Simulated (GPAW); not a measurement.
**RuBr2 (1T monolayer): G0W0 with GPAW, start to end**

Aim: the G0W0 gap of RuBr2 (1T monolayer) on LDA, step by step.

Program: GPAW 26.7.0. Level of theory: LDA and many-body steps on it, plane waves. Results are calculated unless marked as measured.

## Step 1: The starting structure

The cell holds 3 atoms: 1 Ru and 2 Br. Its edges and angles: a = 3.938 Å, b = 3.938 Å, c = 14.200 Å, α = 90.0°, β = 90.0°, γ = 120.0°. Vacuum lies along c.

Structure file:

```cif
data_structure
_symmetry_space_group_name_H-M 'P 1'
_symmetry_Int_Tables_number 1
_cell_length_a 3.9377
_cell_length_b 3.9377
_cell_length_c 14.2000
_cell_angle_alpha 90.000
_cell_angle_beta 90.000
_cell_angle_gamma 120.000
_cell_volume 190.68
loop_
_atom_site_label
_atom_site_type_symbol
_atom_site_fract_x
_atom_site_fract_y
_atom_site_fract_z
_atom_site_occupancy
Ru1 Ru 0.00000 0.00000 0.50000 1
Br2 Br 0.33333 0.66667 0.61268 1
Br3 Br 0.66667 0.33333 0.38732 1
```

The start is a generated structure, not a measured one.

## Step 2: Relaxation

This step: GPAW 26.7.0; DFT, LDA, plane waves, PAW.

Gaps follow bond lengths, so the structure is brought to rest first.

run.py

```python
import json
import numpy as np
from gpaw.mpi import world
from ase import Atoms
from ase.constraints import FixSymmetry
from ase.filters import FrechetCellFilter
from ase.optimize import BFGS
from gpaw import GPAW, PW, FermiDirac

atoms = Atoms(['Ru', 'Br', 'Br'],
    cell=[[3.9376770400, 0.0000000000, 0.0000000000],
      [-1.9688385200, 3.4101283485, 0.0000000000],
      [0.0000000000, 0.0000000000, 14.2000000000]],
    scaled_positions=[[0.0000000000, 0.0000000000, 0.5000000000],
      [0.3333333333, 0.6666666667, 0.6126780228],
      [0.6666666667, 0.3333333333, 0.3873219772]],
    pbc=(True, True, False))
atoms.set_constraint(FixSymmetry(atoms))
atoms.calc = GPAW(mode=PW(550),
    xc='LDA',
    kpts={'size': (9, 9, 1), 'gamma': True},
    occupations=FermiDirac(0.02),
    convergence={'density': 1e-5},
    txt='relax.txt')
steps = []
opt = BFGS(FrechetCellFilter(atoms, mask=[1, 1, 0, 0, 0, 1]), logfile='bfgs.log')
opt.attach(lambda: steps.append([atoms.get_potential_energy(), atoms.cell[:], atoms.positions.copy(), atoms.get_forces()]))
converged = opt.run(fmax=0.03, steps=50)
res = {'converged': bool(converged), 'steps': steps, 'cell': atoms.cell[:], 'frac': atoms.get_scaled_positions()}

if world.rank == 0:
    with open('result.json', 'w') as f:
        json.dump(res, f, default=lambda x: x.tolist())
```

Launch:

```bash
mpirun -n 8 gpaw python run.py
```

Numbers of over 12 decimals in the logs are rounded to 6 here.

The program printed:

```text
Step     Time          Energy          fmax
BFGS:    0       -13.708574        2.581142
BFGS:    1       -14.064514        2.438881
BFGS:    2       -15.289303        0.623482
BFGS:    3       -15.299750        0.566010
BFGS:    4       -15.314906        0.190259
BFGS:    5       -15.317209        0.185302
BFGS:    6       -15.335119        0.017845
```

Wall time 36 s (8 MPI ranks of Arm Neoverse V2, shared host); peak memory 1.6 GiB; 4.3 min of CPU time.

Relaxation path:

```csv
step,energy less that of the first step (eV),largest force (eV/Å)
1,0.0000,2.5811
2,-0.3559,2.4389
3,-1.5807,0.6235
4,-1.5912,0.1596
5,-1.6063,0.1903
6,-1.6086,0.1853
7,-1.6265,0.0031
```

The atoms that moved most (Å):

```csv
atom,dx,dy,dz,length
Br2,0.000,0.000,-0.318,0.318
Br3,0.000,0.000,0.318,0.318
```

The relaxed structure:

```cif
data_structure
_symmetry_space_group_name_H-M 'P 1'
_symmetry_Int_Tables_number 1
_cell_length_a 3.6879
_cell_length_b 3.6879
_cell_length_c 14.2000
_cell_angle_alpha 90.000
_cell_angle_beta 90.000
_cell_angle_gamma 120.000
_cell_volume 167.25
loop_
_atom_site_label
_atom_site_type_symbol
_atom_site_fract_x
_atom_site_fract_y
_atom_site_fract_z
_atom_site_occupancy
Ru1 Ru 0.00000 0.00000 0.50000 1
Br2 Br 0.33333 0.66667 0.59027 1
Br3 Br 0.66667 0.33333 0.40973 1
```

## Step 3: Ground state

The ground-state density comes first.

run.py

```python
import json
import numpy as np
from gpaw.mpi import world
from ase import Atoms
from gpaw import GPAW, PW, FermiDirac

atoms = Atoms(['Ru', 'Br', 'Br'],
    cell=[[3.6879029381, 0.0000000000, 0.0000000000],
      [-1.8439514690, 3.1938176311, 0.0000000000],
      [0.0000000000, 0.0000000000, 14.2000000000]],
    scaled_positions=[[0.0000000000, 0.0000000000, 0.5000000000],
      [0.3333333333, 0.6666666667, 0.5902714609],
      [0.6666666667, 0.3333333333, 0.4097285391]],
    pbc=(True, True, False))
calc = GPAW(mode=PW(450),
    xc='LDA',
    kpts={'size': (9, 9, 1), 'gamma': True},
    occupations=FermiDirac(0.001),
    nbands=-7,
    convergence={'density': 1e-6, 'bands': -3},
    maxiter=100,
    txt='gs.txt')
atoms.calc = calc
res = {'energy': atoms.get_potential_energy()}
kpts = calc.get_ibz_k_points()
res['kpts'] = kpts
res['eigenvalues'] = [calc.get_eigenvalues(kpt=k) for k in range(len(kpts))]
res['n_electrons'] = calc.get_number_of_electrons()
calc.write('gs.gpw')

if world.rank == 0:
    with open('result.json', 'w') as f:
        json.dump(res, f, default=lambda x: x.tolist())
```

Launch:

```bash
mpirun -n 8 gpaw python run.py
```

The program printed:

```text
__  _  _
 | _ |_)|_||  |
 |__||  | ||/\| - 26.7.0

Input parameters:
  mode=PW(ecut=450.000000),
  convergence={'density': 1e-06, 'bands': -3},
  kpts=MonkhorstPack(size=(9, 9, 1), gamma=True),
  maxiter=100,
  nbands=-7,
  occupations=Occupations(name='fermi-dirac', width=0.001, fixmagmom=False),
  xc=XC(name='LDA')
  [... matrices ...]
Diagonalizing LCAO Hamiltonian
Converting LCAO to pw mode

        Br

       Ru
            Br

Atoms  # Å, Bohr magnetons
|   | symbol |         x |        y |        z |    initial magnetic moments |
| 0 |     Ru |  0.000000 | 0.000000 | 7.100000 | ( 0.0000,  0.0000,  0.0000) |
| 1 |     Br | -0.000000 | 2.129212 | 8.381855 | ( 0.0000,  0.0000,  0.0000) |
| 2 |     Br |  1.843951 | 1.064606 | 5.818145 | ( 0.0000,  0.0000,  0.0000) |

Unit cell  # Å
| periodic |         x |        y |         z |   lengths |     angles |
|      yes |  3.687903 | 0.000000 |  0.000000 |  3.687903 |  90.000000 |
|      yes | -1.843951 | 3.193818 |  0.000000 |  3.687903 |  90.000000 |
|       no |  0.000000 | 0.000000 | 14.200000 | 14.200000 | 120.000000 |

Number of symmetries: 12
Symmetry operations  # r_c * U_cc + t_c -> r_c
|    | kind |            matrix            |
|  0 |  σ   |  1, 1, 0,  0,-1, 0,  0, 0, 1 |
|  1 |  S6  |  1, 1, 0, -1, 0, 0,  0, 0,-1 |
|  2 |  E   |  1, 0, 0,  0, 1, 0,  0, 0, 1 |
|  3 |  C2  |  1, 0, 0, -1,-1, 0,  0, 0,-1 |
|  4 |  C2  |  0, 1, 0,  1, 0, 0,  0, 0,-1 |
|  5 |  C3  |  0, 1, 0, -1,-1, 0,  0, 0, 1 |
|  6 |  S6  |  0,-1, 0,  1, 1, 0,  0, 0,-1 |
|  7 |  σ   |  0,-1, 0, -1, 0, 0,  0, 0, 1 |
|  8 |  σ   | -1, 0, 0,  1, 1, 0,  0, 0, 1 |
|  9 |  i   | -1, 0, 0,  0,-1, 0,  0, 0,-1 |
| 10 |  C3  | -1,-1, 0,  1, 0, 0,  0, 0, 1 |
| 11 |  C2  | -1,-1, 0,  0, 1, 0,  0, 0,-1 |

BZ-sampling:
  Number of BZ points: 81
  Number of IBZ points: 12

  Monkhorst-Pack size: [9, 9, 1]
  Monkhorst-Pack shift: [0, 0, 0]

K-points  # in reciprocal-cell coordinates
|     |                                coordinates |     weight |
|   0 | (  0.00000000,   0.00000000,   0.00000000) | 0.01234568 |
|   1 | (  0.11111111,   0.00000000,   0.00000000) | 0.07407407 |
|   2 | (  0.22222222,  -0.11111111,   0.00000000) | 0.07407407 |
|   3 | (  0.22222222,   0.00000000,   0.00000000) | 0.07407407 |
|   4 | (  0.33333333,  -0.11111111,   0.00000000) | 0.14814815 |
|   5 | (  0.33333333,   0.00000000,   0.00000000) | 0.07407407 |
|   6 | (  0.33333333,   0.33333333,   0.00000000) | 0.02469136 |
|   7 | (  0.44444444,  -0.22222222,   0.00000000) | 0.07407407 |
|   8 | (  0.44444444,  -0.11111111,   0.00000000) | 0.14814815 |
|   9 | (  0.44444444,   0.00000000,   0.00000000) | 0.07407407 |
| ... |                                            |            |
|  11 | (  0.44444444,   0.44444444,   0.00000000) | 0.07407407 |

Plane wave coefficients: 3667
Cutoff: 450.000000 eV

Spin-components: 1 (collinear spins)
Bands:           22
Projectors:      16
Spin-degeneracy: 2
Datatype:        complex128

  Storage: CPU
  Wave functions: 15_362_688 bytes (1_920_336 per core)
  Projectors: 16_060_992 bytes (2_007_624 per core)
  [... matrices ...]
Parallelization:
  kpt:    4
  domain: 2
  band:   1

Density:
  Valence electrons: 30.0
  Components: 1
  Grid points: [20 20 70]
  Charge: 0.0  # |e|

Potential:
  Grid points: [20 20 70]

species:
  Ru:
    name:    Ruthenium
    Z:       44.0
    valence: 16
    core:    28
    charge:  0.0  # [|e|]
    compensation charges:
      type: gauss
      rc: 0.39  # [Å]
      lmax: 2
    cutoffs:
      filter: 2.16  # [Å]
      core: 1.30  # [Å]
    projectors
    | kind |    occ | energy [eV] | rcut [Å] |
    |   4s |  2.000 |     -76.385 |    1.281 |
    |   5s |  1.000 |      -4.507 |    1.281 |
    |   4p |  6.000 |     -46.536 |    1.286 |
    |   5p |  0.000 |      -1.033 |    1.286 |
    |   4d |  7.000 |      -5.402 |    1.254 |
    |    d |        |      21.810 |    1.254 |

    Using partial waves for Ru as LCAO basis

  Br:
    name:    Bromine
    Z:       35.0
    valence: 7
    core:    28
    charge:  0.0  # [|e|]
    compensation charges:
      type: gauss
      rc: 0.35  # [Å]
      lmax: 2
    cutoffs:
      filter: 1.98  # [Å]
      core: 2.38  # [Å]
    projectors
    | kind |    occ | energy [eV] | rcut [Å] |
    |   4s |  2.000 |     -20.306 |    1.111 |
    |   4p |  5.000 |      -8.003 |    1.111 |
    |    s |        |       6.906 |    1.111 |
    |    p |        |      19.208 |    1.111 |
    |    d |        |       0.000 |    1.111 |

    Using partial waves for Br as LCAO basis

Reference energy: -264748.503732  # eV

eigensolver:
  PPCG
  Converge bands: -3
  niter=2

density mixing:
  MSR1-Mixer
  Pratt-step length: 0.05
  Maximum mixing coefficient: 0.75
  Old densities: 10
  SVD Regularization: 0.005
  Good broyden scale: 1.0
  Trust region scale: 1.0
  Backstep threshold: 4.0
  History deletion threshold: 6.0
  Fourier metric: weight=20.0, sigma=0.015

occupation numbers:
  Fermi-Dirac:
    width: 0.0010  # eV

poisson solver:
  ecut: 3600.000000  # eV

xc functional:
  name: None

Initialization done in: 0.849 s

convergence criteria:
- Maximum integral of absolute [dens]ity change: 1e-06 electrons / valence electron
- Maximum [total energy] change in last 3 cyles: 0.0005 eV / valence electron
- Maximum integral of absolute [eigenst]ate change: 4e-08 eV^2 / valence electron
maximum number of iterations: 100

SCF iterations
|iter     |     time |      energy | eigst |  dens |
|iter:   1|  |  -15.642022 | +0.67 |       |
|iter:   2|  |  -15.614260 | -0.67 | -1.30 |
|iter:   3|  |  -15.324405 | -0.99 | -1.33 |
|iter:   4|  |  -15.321484 | -1.63 | -1.88 |
|iter:   5|  |  -15.297794 | -2.23 | -2.02 |
|iter:   6|  |  -15.296202 | -3.61 | -2.45 |
|iter:   7|  |  -15.296186c| -4.46 | -3.09 |
|iter:   8|  |  -15.296185c| -5.08 | -3.76 |
|iter:   9|  |  -15.296186c| -5.64 | -4.63 |
|iter:  10|  |  -15.296186c| -6.15 | -5.27 |
|iter:  11|  |  -15.296186c| -6.65 | -6.00 |
|iter:  12|  |  -15.296186c| -7.10 | -6.28c|
|iter:  13|  |  -15.296186c| -7.47c| -6.96c|

Converged in 13 steps
SCF loop duration: 3.391 s (0.261 s/step)
Energy contributions relative to reference atoms: (reference = -264748.503732)
  [... matrices ...]
Energy contributions:
  Kinetic:          13.399709
  Coulomb:         -12.324970
  Zero:             -0.478762
  External:          0.000000
  Xc:              -15.892162
  Entropy:          -0.000000
  Spinorbit:         0.000000
  ----------------------------
  Free energy:     -15.296186
  Extrapolated:    -15.296186

dipole moment: (-6.379881, -11.050278, -0.000020)  # |e|*Ang

Fermi level: 0.062
Eigenvalues  # (at kpt = [0.000, 0.000, 0.000])
| band index |      eig [eV] | occ [0-2] |
|          0 |       -72.269 |     2.000 |
|        ... |               |           |
|          7 |        -6.081 |     2.000 |
|          8 |        -6.081 |     2.000 |
|          9 |        -3.675 |     2.000 |
|         10 |        -3.228 |     2.000 |
|         11 |        -3.228 |     2.000 |
|         12 |        -1.884 |     2.000 |
|         13 |        -1.880 |     2.000 |
|         14 |        -0.766 |     2.000 |
|         15 |         1.522 |     0.000 |
|         16 |         1.522 |     0.000 |
|         17 |         2.861 |     0.000 |
|         18 |         3.907 |     0.000 |
|         19 |         4.059 |     0.000 |
|         20 |         4.533 |     0.000 |
|         21 |         6.669 |     0.000 |

Gap: 1.024 eV
Transition (v -> c):
  (s=0, k=3, n=14, [0.22, 0.00, 0.00]) -> (s=0, k=3, n=15, [0.22, 0.00, 0.00])
No difference between direct/indirect transitions
vacuum-level: 4.289  # V
# Writing to gs.gpw (mode='')
  [... matrices ...]
```

Run time: 6.1 s. Hardware: 8 MPI ranks; peak memory 1.3 GiB; 43 s of CPU time.

Numbers from this step:

```yaml
total_energy: -15.30 eV
gap: 1.024 eV
k_of_the_valence_top: 0.2222, 0, 0
k_of_the_conduction_bottom: 0.2222, 0, 0
least_direct_gap: 1.024 eV
```

The gap is direct, at (0.222, 0.000, 0.000).

## Step 4: Bands along the symmetry lines

The cheap functional maps the bands first; the places of the edges decide which points the dearer methods must see.

run.py

```python
import json
import numpy as np
from gpaw.mpi import world
from gpaw import GPAW

path = [[0.000000, 0.000000, 0.000000],
    [0.062500, 0.000000, 0.000000],
    [0.125000, 0.000000, 0.000000],
    [0.187500, 0.000000, 0.000000],
    [0.250000, 0.000000, 0.000000],
    [0.312500, 0.000000, 0.000000],
    [0.375000, 0.000000, 0.000000],
    [0.437500, 0.000000, 0.000000],
    [0.500000, 0.000000, 0.000000],
    [0.479167, 0.041667, 0.000000],
    [0.458333, 0.083333, 0.000000],
    [0.437500, 0.125000, 0.000000],
    [0.416667, 0.166667, 0.000000],
    [0.395833, 0.208333, 0.000000],
    [0.375000, 0.250000, 0.000000],
    [0.354167, 0.291667, 0.000000],
    [0.333333, 0.333333, 0.000000],
    [0.291667, 0.291667, 0.000000],
    [0.250000, 0.250000, 0.000000],
    [0.208333, 0.208333, 0.000000],
    [0.166667, 0.166667, 0.000000],
    [0.125000, 0.125000, 0.000000],
    [0.083333, 0.083333, 0.000000],
    [0.041667, 0.041667, 0.000000],
    [0.000000, 0.000000, 0.000000]]
calc = GPAW('gs.gpw').fixed_density(kpts=path,
    symmetry='off',
    nbands=25,
    convergence={'bands': 21},
    txt='bands.txt')
res = {}
kpts = calc.get_ibz_k_points()
res['kpts'] = kpts
res['eigenvalues'] = [calc.get_eigenvalues(kpt=k) for k in range(len(kpts))]
res['n_electrons'] = calc.get_number_of_electrons()

if world.rank == 0:
    with open('result.json', 'w') as f:
        json.dump(res, f, default=lambda x: x.tolist())
```

Launch:

```bash
mpirun -n 8 gpaw python run.py
```

The program printed:

```text
Diagonalizing LCAO Hamiltonian
Converting LCAO to pw mode
convergence criteria:
- Maximum integral of absolute [eigenst]ate change: 4e-08 eV^2 / valence electron
maximum number of iterations: 100

SCF iterations
|iter     |     time |      energy | eigst |  dens |
|iter:   1|  |             | +1.14 |       |
|iter:   2|  |             | +0.13 |       |
|iter:   3|  |             | -0.87 |       |
[...]
|iter:   9|  |             | -6.30 |       |
|iter:  10|  |             | -7.11 |       |
|iter:  11|  |             | -7.69c|       |
SCF steps: 11
  __  _  _
 | _ |_)|_||  |
 |__||  | ||/\| - 26.7.0

Input parameters:
  mode=PW(ecut=450.000000),
  convergence={'bands': 21},
  gpts=array([20, 20, 70]),
  kpts=KPoints(kpts=array([[0.      , 0.      , 0.      ],
         [0.0625  , 0.      , 0.      ],
         [0.125   , 0.      , 0.      ],
         [0.1875  , 0.      , 0.      ],
[...]
[0.479167, 0.041667, 0.      ],
         [0.458333, 0.083333, 0.      ],
[...]
[0.416667, 0.166667, 0.      ],
[...]
[0.25    , 0.25    , 0.      ],
[...]
[0.125   , 0.125   , 0.      ],
         [0.083333, 0.083333, 0.      ],
         [0.041667, 0.041667, 0.      ],
         [0.      , 0.      , 0.      ]])),
  maxiter=100,
  nbands=25,
  occupations=Occupations(name='fermi-dirac', width=0.001, fixmagmom=False),
  parallel={},
  symmetry=Symmetry(point_group=False, time_reversal=False),
  xc=XC(name='LDA')
  [... matrices ...]
timing:  # [seconds]
  Total: 0.043  # ━━━━━━━━━━━━━━━━━━━━━━━━━━━━━━━━━━━━━━━━━━━━━━━━━━━━━━━━━━━
```

It took 8.6 s on 8 MPI ranks; peak memory 1.4 GiB; 61 s of CPU time.

This step gave:

| Quantity | Value |
| --- | --- |
| gap | 1.043 eV |
| k of the valence top | 0.125, 0.125, 0 |
| k of the conduction bottom | 0.25, 0, 0 |
| least direct gap | 1.046 eV |

The gap is 1.043 eV, +0.019 eV from the run before at this level.

The electronic bands at the labelled points (eV, zero at the top of the highest filled band):

```csv
point,band 12,band 13,band 14,band 15,band 16,band 17,band 18,band 19
Γ,-2.69,-1.35,-1.35,-0.23,2.06,2.06,3.39,4.44
halfway,-2.84,-1.15,-0.50,0.00,1.04,1.72,4.68,5.20
M,-3.73,-1.26,-0.56,-0.39,1.97,1.97,4.97,5.07
halfway,-3.84,-0.96,-0.45,-0.32,1.50,1.80,5.66,6.07
K,-4.28,-0.95,-0.23,-0.23,1.42,1.42,6.62,7.25
halfway,-2.90,-0.88,-0.46,-0.11,1.25,1.30,5.17,5.44
Γ,-2.69,-1.35,-1.35,-0.23,2.06,2.06,3.39,4.44
```

## Step 5: Empty states on the mesh, 9×9×1 mesh, 281 bands

The sums over transitions need many empty states on a uniform mesh; this step solves for them.

run.py

```python
import json
import numpy as np
from gpaw.mpi import world
from gpaw import GPAW

calc = GPAW('gs.gpw').fixed_density(kpts={'size': (9, 9, 1), 'gamma': True},
    parallel={'domain': 1, 'band': 1},
    txt='nscf.txt')
calc.diagonalize_full_hamiltonian(nbands=281)
calc.write('full.gpw', mode='all')
res = {}
kpts = calc.get_ibz_k_points()
res['kpts'] = kpts
res['eigenvalues'] = [calc.get_eigenvalues(kpt=k) for k in range(len(kpts))]
res['n_electrons'] = calc.get_number_of_electrons()

if world.rank == 0:
    with open('result.json', 'w') as f:
        json.dump(res, f, default=lambda x: x.tolist())
```

Launch:

```bash
mpirun -n 8 gpaw python run.py
```

The program printed:

```text
Diagonalizing LCAO Hamiltonian
Converting LCAO to pw mode
convergence criteria:
- Maximum integral of absolute [eigenst]ate change: 4e-08 eV^2 / valence electron
maximum number of iterations: 100

SCF iterations
|iter     |     time |      energy | eigst |  dens |
|iter:   1|  |             | +0.71 |       |
|iter:   2|  |             | -0.50 |       |
|iter:   3|  |             | -1.03 |       |
[...]
|iter:  11|  |             | -6.70 |       |
|iter:  12|  |             | -7.15 |       |
|iter:  13|  |             | -7.53c|       |
SCF steps: 13
  __  _  _
 | _ |_)|_||  |
 |__||  | ||/\| - 26.7.0

Input parameters:
  mode=PW(ecut=450.000000),
  convergence={'density': 1e-06, 'bands': -3},
  gpts=array([20, 20, 70]),
  kpts=MonkhorstPack(size=(9, 9, 1), gamma=True),
  maxiter=100,
  nbands=22,
  occupations=Occupations(name='fermi-dirac', width=0.001, fixmagmom=False),
  parallel={'domain': 1, 'band': 1},
  xc=XC(name='LDA')
Matrix size: 3637x3637
# Writing to full.gpw (mode='all')
  [... matrices ...]

timing:  # [seconds]
  Total: 120.593  # ━━━━━━━━━━━━━━━━━━━━━━━━━━━━━━━━━━━━━━━━━━━━━━━━━━━━━━━━━
```

Run time: 2.1 min. Hardware: 8 MPI ranks; peak memory 7.9 GiB.

Numbers from this step:

```
gap                                                           : 1.024 eV
k of the valence top                                          : 0.2222, 0, 0
k of the conduction bottom                                    : 0.2222, 0, 0
least direct gap                                              : 1.024 eV
k points computed                                             : 12
lowest point of the top converged band, above the valence top : 76.5581 eV
```

On this mesh the gap is 1.024 eV.

(Part 1 of 2 ends here.)

[Paths, hosts, dates, memory and timing lines, banners, echoed tables and standing remarks are left out of the program output.]

[Logs are printed without paths, hosts, clocks, repeated set-up lines and the standing remarks that a program may print on its own settings, such as how far it seeks lower states.]

[Runs of the session that timed out or met a known fault of the program may be left out.]

[Hosts, paths, dates, database ids (printed as entryN), source tags and the programs' standing remarks are cut or masked in the printed files.]
